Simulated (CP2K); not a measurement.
Oxalic acid has these distinct O atoms: O1 (bonded to C and H) and O3 (bonded to C).

```xyz
8

O    -0.9987    0.9050   -1.1730
C    -0.7358    0.2545   -0.0056
O    -1.5363    0.0936    0.8957
C     0.7356   -0.2545    0.0059
O     0.9990   -0.9051    1.1730
O     1.5358   -0.0934   -0.8956
H    -1.9358    1.1869   -1.1087
H     1.9361   -1.1870    1.1082
```

Their partial O K spectra (CP2K XAS_TDP, all-electron GAPW, PBEh(45%), aug-cc-pVDZ, TDA, GW2X-corrected core level, no relativity) are given in random order, each times the number of alike atoms.

Gaussian full width 0.5 eV, oscillator strength per eV, alike atoms added, rows of zeros left out:

| E (eV) | curve 1 | curve 2 |
| --- | --- | --- |
| 531.00 | 0.000 | 0.001 |
| 531.25 | 0.000 | 0.023 |
| 531.50 | 0.000 | 0.108 |
| 531.75 | 0.000 | 0.131 |
| 532.00 | 0.000 | 0.040 |
| 532.25 | 0.000 | 0.003 |
| 534.50 | 0.001 | 0.000 |
| 534.75 | 0.016 | 0.000 |
| 535.00 | 0.048 | 0.000 |
| 535.25 | 0.037 | 0.000 |
| 535.50 | 0.007 | 0.000 |
| 536.25 | 0.000 | 0.001 |
| 536.50 | 0.004 | 0.005 |
| 536.75 | 0.036 | 0.010 |
| 537.00 | 0.079 | 0.005 |
| 537.25 | 0.044 | 0.002 |
| 537.50 | 0.006 | 0.005 |
| 537.75 | 0.000 | 0.015 |
| 538.00 | 0.000 | 0.017 |
| 538.25 | 0.000 | 0.010 |
| 538.50 | 0.000 | 0.014 |
| 538.75 | 0.001 | 0.016 |
| 539.00 | 0.013 | 0.009 |
| 539.25 | 0.064 | 0.009 |
| 539.50 | 0.098 | 0.021 |
| 539.75 | 0.061 | 0.022 |
| 540.00 | 0.041 | 0.021 |
| 540.25 | 0.045 | 0.034 |
| 540.50 | 0.027 | 0.024 |
| 540.75 | 0.034 | 0.009 |
| 541.00 | 0.040 | 0.012 |
| 541.25 | 0.022 | 0.013 |
| 541.50 | 0.020 | 0.020 |
| 541.75 | 0.021 | 0.046 |
| 542.00 | 0.016 | 0.056 |
| 542.25 | 0.013 | 0.043 |
| 542.50 | 0.019 | 0.022 |
| 542.75 | 0.018 | 0.024 |
| 543.00 | 0.019 | 0.033 |
| 543.25 | 0.022 | 0.027 |
| 543.50 | 0.013 | 0.024 |
| 543.75 | 0.017 | 0.021 |
| 544.00 | 0.018 | 0.009 |
| 544.25 | 0.012 | 0.004 |
| 544.50 | 0.006 | 0.010 |
| 544.75 | 0.013 | 0.015 |
| 545.00 | 0.025 | 0.019 |
| 545.25 | 0.015 | 0.039 |

Question: Which curve belongs to which atom?

Curve 1: O1 (bonded to C and H), leading line at 535.08 eV (f = 0.014 an atom), ionisation energy 540.59 eV, term value 5.51 eV. Curve 2: O3 (bonded to C), leading line at 531.66 eV (f = 0.038 an atom), ionisation energy 538.89 eV, term value 7.23 eV. The leading line of an atom is its first one with 35 % of the strongest within 2.5 eV of its lowest line over the strength cut. A line lies at the core ionisation energy, which rises as an atom loses charge to its neighbours or to a π system, less the term value, which is large for a low π* or σ* orbital with weight on that atom.

Cost of the run (CP2K, core-level spectrum, PBEh(45%), all-electron, C2H2O4, 8 atoms, basis aug-cc-pVDZ): 14 s of wall time on 4 threads of Arm Neoverse V1, shared host.

[Banner, clock and machine lines of the logs are left out without a mark of their own.]

[Logs are printed without paths, hosts, clocks, repeated set-up lines and the standing remarks that a program may print on its own settings, such as how far it seeks lower states.]

[Hosts, paths, dates, database ids (printed as entryN), source tags and the programs' standing remarks are cut or masked in the printed files.]
